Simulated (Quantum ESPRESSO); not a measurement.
# Band extrema and thermoelectric coefficients of LuBi (invented, zincblende type), part 4 of 5

Wanted: the gap, valleys, effective masses and constant-relaxation-time transport of LuBi (invented, zincblende type).

Quantum ESPRESSO 7.5; DFT PBEsol, scalar-relativistic, plane waves, PseudoDojo norm-conserving pseudopotentials.

So far, gap on the ground-state mesh (eV): step 2 (a first look on a coarse mesh) 0.482; step 3 (relaxation) 1.42. The relaxed cell has a = 6.873 Å (conventional setting).

### 5. Band mesh and path

Transport needs the bands over the whole zone. They are solved at fixed density on 16×16×16 points, with empty bands.

The input, nscf.in:

```
 &control
  verbosity = 'high'
    calculation='nscf',
    prefix='x',
    outdir='./tmp',
    pseudo_dir='./pseudo',
 /
 &system
  nbnd = 28
    ibrav=0,
    nat=2,
    ntyp=2,
    ecutwfc=100.0,
    occupations='fixed',
 /
 &electrons
  diago_full_acc = .true.
  diago_thr_init = 1.0d-9
    conv_thr=1.0d-12,
    mixing_beta=0.7,
    electron_maxstep=100,
 /
ATOMIC_SPECIES
 Lu    174.9668  Lu.upf
 Bi    208.9804  Bi.upf
CELL_PARAMETERS angstrom
     0.000000000    3.436523609    3.436523609
     3.436523609    0.000000000    3.436523609
     3.436523609    3.436523609    0.000000000
ATOMIC_POSITIONS crystal
 Lu     0.000000000   0.000000000   0.000000000
 Bi     0.250000000   0.250000000   0.250000000
K_POINTS automatic
 16 16 16 0 0 0
```

Started as:

```bash
$ OMP_NUM_THREADS=1 mpirun -n 4 pw.x -nk 4 -in nscf.in > nscf.out
```

The program printed:

```text
[banner, memory and clock lines left out]
Program PWSCF v.7.5

     Atomic positions and unit cell read from directory:
     ./tmp/x.save/

     Message from routine setup:
     using ibrav=0 with symmetry is DISCOURAGED, use correct ibrav instead

     G-vector sticks info

     bravais-lattice index     =            0
     lattice parameter (alat)  =       9.1840  a.u.
     unit-cell volume          =     547.7528 (a.u.)^3
     number of atoms/cell      =            2
     number of atomic types    =            2
     number of electrons       =        40.00
     number of Kohn-Sham states=           28
     kinetic-energy cutoff     =     100.0000  Ry
     charge density cutoff     =     400.0000  Ry
     Exchange-correlation= PBESOL
                           (   1   4  10   8   0   0   0)

     celldm(1)=   9.184028  celldm(2)=   0.000000  celldm(3)=   0.000000
     celldm(4)=   0.000000  celldm(5)=   0.000000  celldm(6)=   0.000000

     crystal axes: (cart. coord. in units of alat)
               a(1) = (   0.000000   0.707107   0.707107 )
               a(2) = (   0.707107   0.000000   0.707107 )
               a(3) = (   0.707107   0.707107   0.000000 )

     reciprocal axes: (cart. coord. in units 2 pi/alat)
               b(1) = ( -0.707107  0.707107  0.707107 )
               b(2) = (  0.707107 -0.707107  0.707107 )
               b(3) = (  0.707107  0.707107 -0.707107 )

     PseudoPot. # 1 for Lu read from file:
     ./pseudo/Lu.upf
     Pseudo is Norm-conserving + core correction, Zval = 25.0
     Using radial grid of 2008 points,  8 beta functions with:
                l(1) =   0
                l(2) =   0
                l(3) =   1
                l(4) =   1
                l(5) =   2
                l(6) =   2
                l(7) =   3
                l(8) =   3

     PseudoPot. # 2 for Bi read from file:
     ./pseudo/Bi.upf
     Pseudo is Norm-conserving + core correction, Zval = 15.0
     Using radial grid of 1472 points,  6 beta functions with:
                l(1) =   0
                l(2) =   0
                l(3) =   1
                l(4) =   1
                l(5) =   2
                l(6) =   2

     atomic species   valence    mass     pseudopotential
     Lu               25.00   174.96680     Lu( 1.00)
     Bi               15.00   208.98040     Bi( 1.00)

     24 Sym. Ops. (no inversion) found

   Cartesian axes

     site n.     atom                  positions (alat units)
         1        Lu     tau(   1) = (   0.0000000   0.0000000   0.0000000  )
         2        Bi     tau(   2) = (   0.3535534   0.3535534   0.3535534  )

   Crystallographic axes

     site n.     atom                  positions (cryst. coord.)
         1        Lu     tau(   1) = (  0.0000000  0.0000000  0.0000000  )
         2        Bi     tau(   2) = (  0.2500000  0.2500000  0.2500000  )

     number of k points=   145
                       cart. coord. in units 2pi/alat
        k(    1) = (   0.0000000   0.0000000   0.0000000), wk =   0.0004883
        k(    2) = (   0.0441942   0.0441942  -0.0441942), wk =   0.0039062
        k(    3) = (   0.0883883   0.0883883  -0.0883883), wk =   0.0039062
        k(    4) = (   0.1325825   0.1325825  -0.1325825), wk =   0.0039062
        k(    5) = (   0.1767767   0.1767767  -0.1767767), wk =   0.0039062
        k(    6) = (   0.2209709   0.2209709  -0.2209709), wk =   0.0039062
        [...]

                       cryst. coord.
        k(    1) = (   0.0000000   0.0000000   0.0000000), wk =   0.0004883
        k(    2) = (   0.0000000   0.0000000   0.0625000), wk =   0.0039062
        k(    3) = (   0.0000000   0.0000000   0.1250000), wk =   0.0039062
        k(    4) = (  -0.0000000  -0.0000000   0.1875000), wk =   0.0039062
        k(    5) = (   0.0000000   0.0000000   0.2500000), wk =   0.0039062
        k(    6) = (   0.0000000   0.0000000   0.3125000), wk =   0.0039062
        [...]

     Dense  grid:    74177 G-vectors     FFT dimensions: (  60,  60,  60)

     Dynamical RAM for                 wfc:       3.95 MB

     Dynamical RAM for     wfc (w. buffer):       3.95 MB

     Dynamical RAM for           str. fact:       2.26 MB

     Dynamical RAM for           local pot:       0.00 MB

     Dynamical RAM for          nlocal pot:       7.06 MB

     Dynamical RAM for                qrad:       7.71 MB

     Dynamical RAM for          rho,v,vnew:       8.34 MB

     Dynamical RAM for           G-vectors:       4.81 MB

     Dynamical RAM for          h,s,v(r/c):       0.14 MB

     Dynamical RAM for          <psi|beta>:       0.02 MB

     Dynamical RAM for                 psi:       7.90 MB

     Dynamical RAM for                hpsi:       7.90 MB

     Dynamical RAM for      wfcinit/wfcrot:       7.92 MB

     The potential is recalculated from file :
     ./tmp/x.save/charge-density

     Starting wfcs are   26 randomized atomic wfcs +    2 random wfcs

     Band Structure Calculation
     Davidson diagonalization with overlap

     Computing kpt #:     1  of    37 on this pool

     Computing kpt #:     2  of    37 on this pool

     Computing kpt #:     3  of    37 on this pool

     Computing kpt #:     4  of    37 on this pool

     Computing kpt #:     5  of    37 on this pool

     Computing kpt #:     6  of    37 on this pool

     Computing kpt #:     7  of    37 on this pool

     Computing kpt #:     8  of    37 on this pool

     Computing kpt #:     9  of    37 on this pool

     Computing kpt #:    10  of    37 on this pool

     Computing kpt #:    11  of    37 on this pool

     Computing kpt #:    12  of    37 on this pool

     Computing kpt #:    13  of    37 on this pool

     Computing kpt #:    14  of    37 on this pool

     Computing kpt #:    15  of    37 on this pool

     Computing kpt #:    16  of    37 on this pool

[...]
Computing kpt #:    30  of    37 on this pool

     Computing kpt #:    31  of    37 on this pool

     Computing kpt #:    32  of    37 on this pool

     Computing kpt #:    33  of    37 on this pool

     Computing kpt #:    34  of    37 on this pool

     Computing kpt #:    35  of    37 on this pool

     Computing kpt #:    36  of    37 on this pool

     Computing kpt #:    37  of    37 on this pool

     ethr =  1.00E-09,  avg # of iterations = 27.3

     End of band structure calculation

          k = 0.0000 0.0000 0.0000 (  9305 PWs)   bands (ev):

   -48.5332 -19.1647 -19.1647 -19.1647 -13.1700 -13.1700 -13.1700 -13.1569
   -13.1569  -2.1370   2.8808   2.8808   2.8808   2.9043   2.9043   2.9043
     2.9264   7.2173   7.2173   7.2173   9.4032  10.6663  10.6663  14.3571
    14.3571  14.3571  14.6731  14.6731

          k = 0.0442 0.0442-0.0442 (  9305 PWs)   bands (ev):

   -48.5332 -19.1649 -19.1647 -19.1647 -13.1708 -13.1703 -13.1703 -13.1567
   -13.1567  -2.1188   2.8810   2.8810   2.8810   2.9040   2.9040   2.9043
     2.9264   7.0674   7.2273   7.2273   9.6039  10.6442  10.6442  13.9336
    14.2961  14.2961  14.6920  14.7473

          k = 0.0884 0.0884-0.0884 (  9306 PWs)   bands (ev):

   -48.5332 -19.1655 -19.1646 -19.1646 -13.1732 -13.1710 -13.1710 -13.1563
   -13.1563  -2.0665   2.8814   2.8816   2.8816   2.9033   2.9033   2.9043
     2.9265   6.7336   7.2552   7.2552  10.0792  10.5924  10.5924  13.1908
    14.0991  14.0991  14.5795  14.9776

          k = 0.1326 0.1326-0.1326 (  9276 PWs)   bands (ev):

   -48.5332 -19.1665 -19.1646 -19.1646 -13.1768 -13.1720 -13.1720 -13.1558
   -13.1558  -1.9862   2.8822   2.8825   2.8825   2.9023   2.9023   2.9044
     2.9262   6.3627   7.2942   7.2942  10.5439  10.5439  10.6418  12.4243
    13.7878  13.7878  14.4641  15.3285

     [... levels at further points cut ...]
          k =-0.7071 0.3536 0.0000 (  9308 PWs)   bands (ev):

   -48.5331 -19.1688 -19.1677 -19.1645 -13.1915 -13.1820 -13.1796 -13.1538
   -13.1533  -1.4351   2.8887   2.8894   2.8897   2.8972   2.8987   2.9005
     2.9091   5.8410   6.3909   7.4230   9.2824  10.6724  10.8550  11.5248
    12.2656  15.0826  15.3563  15.9264

     highest occupied, lowest unoccupied level (ev):     7.5951    9.0155

     XML data file, pseudopotentials, collected wavefunctions
```

Run time: 79 s. Hardware: 4 MPI ranks of Arm Neoverse V1, shared host; peak memory 0.09 GiB; 5.3 min of CPU time.

This step gave:

- gap on the band mesh: 1.420 eV

### 6. Bands along a path

The levels are followed along a path through the zone.

A path through the symmetry points, for the eye.

bands.in, as its differences from nscf.in of step 5:

```diff
@@ -2,3 +2,3 @@
   verbosity = 'high'
-    calculation='nscf',
+    calculation='bands',
     prefix='x',
@@ -32,3 +32,12 @@
  Bi     0.250000000   0.250000000   0.250000000
-K_POINTS automatic
- 16 16 16 0 0 0
+K_POINTS crystal
+ 50
+   0.000000000  0.000000000  0.000000000 1
+  -0.062500000 -0.062500000  0.000000000 1
+  -0.125000000 -0.125000000  0.000000000 1
+  -0.187500000 -0.187500000  0.000000000 1
+  -0.250000000 -0.250000000  0.000000000 1
+  -0.312500000 -0.312500000  0.000000000 1
+  -0.375000000 -0.375000000  0.000000000 1
+  -0.437500000 -0.437500000  0.000000000 1
+      [... 42 more points cut here ...]
```

Started as:

```bash
$ OMP_NUM_THREADS=1 mpirun -n 4 pw.x -nk 4 -in bands.in > bands.out
```

The program printed:

```text
[banner, memory and clock lines left out]
Program PWSCF v.7.5

     Atomic positions and unit cell read from directory:
     ./tmp/x.save/

     Message from routine setup:
     using ibrav=0 with symmetry is DISCOURAGED, use correct ibrav instead

     G-vector sticks info

     bravais-lattice index     =            0
     lattice parameter (alat)  =       9.1840  a.u.
     unit-cell volume          =     547.7528 (a.u.)^3
     number of atoms/cell      =            2
     number of atomic types    =            2
     number of electrons       =        40.00
     number of Kohn-Sham states=           28
     kinetic-energy cutoff     =     100.0000  Ry
     charge density cutoff     =     400.0000  Ry
     Exchange-correlation= PBESOL
                           (   1   4  10   8   0   0   0)

     celldm(1)=   9.184028  celldm(2)=   0.000000  celldm(3)=   0.000000
     celldm(4)=   0.000000  celldm(5)=   0.000000  celldm(6)=   0.000000

     crystal axes: (cart. coord. in units of alat)
               a(1) = (   0.000000   0.707107   0.707107 )
               a(2) = (   0.707107   0.000000   0.707107 )
               a(3) = (   0.707107   0.707107   0.000000 )

     reciprocal axes: (cart. coord. in units 2 pi/alat)
               b(1) = ( -0.707107  0.707107  0.707107 )
               b(2) = (  0.707107 -0.707107  0.707107 )
               b(3) = (  0.707107  0.707107 -0.707107 )

     PseudoPot. # 1 for Lu read from file:
     ./pseudo/Lu.upf
     Pseudo is Norm-conserving + core correction, Zval = 25.0
     Using radial grid of 2008 points,  8 beta functions with:
                l(1) =   0
                l(2) =   0
                l(3) =   1
                l(4) =   1
                l(5) =   2
                l(6) =   2
                l(7) =   3
                l(8) =   3

     PseudoPot. # 2 for Bi read from file:
     ./pseudo/Bi.upf
     Pseudo is Norm-conserving + core correction, Zval = 15.0
     Using radial grid of 1472 points,  6 beta functions with:
                l(1) =   0
                l(2) =   0
                l(3) =   1
                l(4) =   1
                l(5) =   2
                l(6) =   2

     atomic species   valence    mass     pseudopotential
     Lu               25.00   174.96680     Lu( 1.00)
     Bi               15.00   208.98040     Bi( 1.00)

     24 Sym. Ops. (no inversion) found

   Cartesian axes

     site n.     atom                  positions (alat units)
         1        Lu     tau(   1) = (   0.0000000   0.0000000   0.0000000  )
         2        Bi     tau(   2) = (   0.3535534   0.3535534   0.3535534  )

   Crystallographic axes

     site n.     atom                  positions (cryst. coord.)
         1        Lu     tau(   1) = (  0.0000000  0.0000000  0.0000000  )
         2        Bi     tau(   2) = (  0.2500000  0.2500000  0.2500000  )

     number of k points=    50
                       cart. coord. in units 2pi/alat
        k(    1) = (   0.0000000   0.0000000   0.0000000), wk =   0.0400000
        k(    2) = (   0.0000000   0.0000000  -0.0883883), wk =   0.0400000
        k(    3) = (   0.0000000   0.0000000  -0.1767767), wk =   0.0400000
        k(    4) = (  -0.0000000   0.0000000  -0.2651650), wk =   0.0400000
        k(    5) = (   0.0000000   0.0000000  -0.3535534), wk =   0.0400000
        k(    6) = (   0.0000000  -0.0000000  -0.4419417), wk =   0.0400000
        [...]

                       cryst. coord.
        k(    1) = (   0.0000000   0.0000000   0.0000000), wk =   0.0400000
        k(    2) = (  -0.0625000  -0.0625000   0.0000000), wk =   0.0400000
        k(    3) = (  -0.1250000  -0.1250000   0.0000000), wk =   0.0400000
        k(    4) = (  -0.1875000  -0.1875000   0.0000000), wk =   0.0400000
        k(    5) = (  -0.2500000  -0.2500000   0.0000000), wk =   0.0400000
        k(    6) = (  -0.3125000  -0.3125000   0.0000000), wk =   0.0400000
        [...]

     Dense  grid:    74177 G-vectors     FFT dimensions: (  60,  60,  60)

     Dynamical RAM for                 wfc:       3.95 MB

     Dynamical RAM for     wfc (w. buffer):       3.95 MB

     Dynamical RAM for           str. fact:       2.26 MB

     Dynamical RAM for           local pot:       0.00 MB

     Dynamical RAM for          nlocal pot:       7.06 MB

     Dynamical RAM for                qrad:       7.71 MB

     Dynamical RAM for          rho,v,vnew:       8.34 MB

     Dynamical RAM for           G-vectors:       4.81 MB

     Dynamical RAM for          h,s,v(r/c):       0.14 MB

     Dynamical RAM for          <psi|beta>:       0.02 MB

     Dynamical RAM for                 psi:       7.90 MB

     Dynamical RAM for                hpsi:       7.90 MB

     Dynamical RAM for      wfcinit/wfcrot:       7.92 MB

     The potential is recalculated from file :
     ./tmp/x.save/charge-density

     Starting wfcs are   26 randomized atomic wfcs +    2 random wfcs

     Band Structure Calculation
     Davidson diagonalization with overlap

     Computing kpt #:     1  of    13 on this pool

     Computing kpt #:     2  of    13 on this pool

     Computing kpt #:     3  of    13 on this pool

     Computing kpt #:     4  of    13 on this pool

     Computing kpt #:     5  of    13 on this pool

     Computing kpt #:     6  of    13 on this pool

     Computing kpt #:     7  of    13 on this pool

     Computing kpt #:     8  of    13 on this pool

     Computing kpt #:     9  of    13 on this pool

     Computing kpt #:    10  of    13 on this pool

     Computing kpt #:    11  of    13 on this pool

     Computing kpt #:    12  of    13 on this pool

     Computing kpt #:    13  of    13 on this pool

     ethr =  1.00E-09,  avg # of iterations = 26.7

     End of band structure calculation

          k = 0.0000 0.0000 0.0000 (  9305 PWs)   bands (ev):

   -48.5332 -19.1647 -19.1647 -19.1647 -13.1700 -13.1700 -13.1700 -13.1569
   -13.1569  -2.1370   2.8808   2.8808   2.8808   2.9043   2.9043   2.9043
     2.9264   7.2173   7.2173   7.2173   9.4032  10.6663  10.6663  14.3571
    14.3571  14.3571  14.6731  14.6731

          k = 0.0000 0.0000-0.0884 (  9301 PWs)   bands (ev):

   -48.5332 -19.1650 -19.1647 -19.1647 -13.1712 -13.1703 -13.1703 -13.1568
   -13.1566  -2.1128   2.8810   2.8811   2.8811   2.9040   2.9040   2.9041
     2.9265   7.0310   7.2262   7.2262   9.6668  10.5896  10.6831  14.0740
    14.0740  14.2649  14.3785  14.9048

          k = 0.0000 0.0000-0.1768 (  9281 PWs)   bands (ev):

   -48.5332 -19.1658 -19.1647 -19.1647 -13.1745 -13.1712 -13.1712 -13.1564
   -13.1560  -2.0429   2.8814   2.8820   2.8820   2.9033   2.9033   2.9036
     2.9265   6.6396   7.2534   7.2534  10.2184  10.4464  10.7320  13.5268
    13.6034  13.6034  14.3596  15.2723

          k =-0.0000 0.0000-0.2652 (  9261 PWs)   bands (ev):

   -48.5332 -19.1670 -19.1646 -19.1646 -13.1788 -13.1725 -13.1725 -13.1558
   -13.1555  -1.9355   2.8823   2.8833   2.8833   2.9022   2.9022   2.9029
     2.9260   6.2288   7.2995   7.2995  10.0394  10.8076  11.0935  12.6921
    13.0796  13.0796  14.4472  15.7373

     [... levels at further points cut ...]
          k = 0.0000 0.0000-0.7071 (  9272 PWs)   bands (ev):

   -48.5331 -19.1721 -19.1645 -19.1645 -13.1954 -13.1780 -13.1780 -13.1554
   -13.1534  -1.4349   2.8888   2.8888   2.8974   2.8974   2.8992   2.8999
     2.9022   5.2443   7.5951   7.5951   9.0155   9.9516  11.1709  11.3978
    11.3978  14.5652  15.3332  17.5936

     XML data file, pseudopotentials, collected wavefunctions
```

The job ended after 28 s (4 MPI ranks; peak memory 0.09 GiB).

The electronic bands at the labelled points (eV, zero at the Fermi or highest occupied level of the dense run; v1 is the highest filled band, c1 the lowest empty one):

```tsv
point	v4	v3	v2	v1	c1	c2	c3	c4
Γ	-4.67	-0.38	-0.38	-0.38	1.81	3.07	3.07	6.76
halfway	-4.67	-1.72	-0.23	-0.23	2.12	3.31	3.97	4.66
X	-4.69	-2.35	0.00	0.00	1.42	2.36	3.58	3.80
halfway	-4.69	-2.25	-0.34	-0.01	1.50	2.60	3.44	3.93
U	-4.69	-1.98	-0.93	-0.04	1.70	3.01	3.21	4.16
jump to K	-4.69	-1.98	-0.93	-0.04	1.70	3.01	3.21	4.16
halfway	-4.67	-1.70	-0.52	-0.18	2.68	3.16	3.54	4.32
Γ	-4.67	-0.38	-0.38	-0.38	1.81	3.07	3.07	6.76
halfway	-4.67	-1.57	-0.26	-0.26	2.94	2.94	3.52	4.17
L	-4.68	-2.23	-0.18	-0.18	2.62	3.29	3.29	4.29
halfway	-4.68	-1.98	-0.85	-0.12	2.17	3.11	3.20	4.43
W	-4.69	-1.75	-1.20	-0.17	1.69	3.08	3.26	3.93
halfway	-4.69	-2.15	-0.55	-0.09	1.56	2.75	3.41	3.86
X	-4.69	-2.35	0.00	0.00	1.42	2.36	3.58	3.80
```

The path shows a direct gap of 1.42 eV (valence top at X, conduction bottom at X).

[end of part 4 of 5]

[Launcher and loader lines and one remark on files are left out of these logs.]

[Logs are printed without paths, hosts, clocks, repeated set-up lines and the standing remarks that a program may print on its own settings, such as how far it seeks lower states.]

[Hosts, paths, dates, database ids (printed as entryN), source tags and the programs' standing remarks are cut or masked in the printed files.]
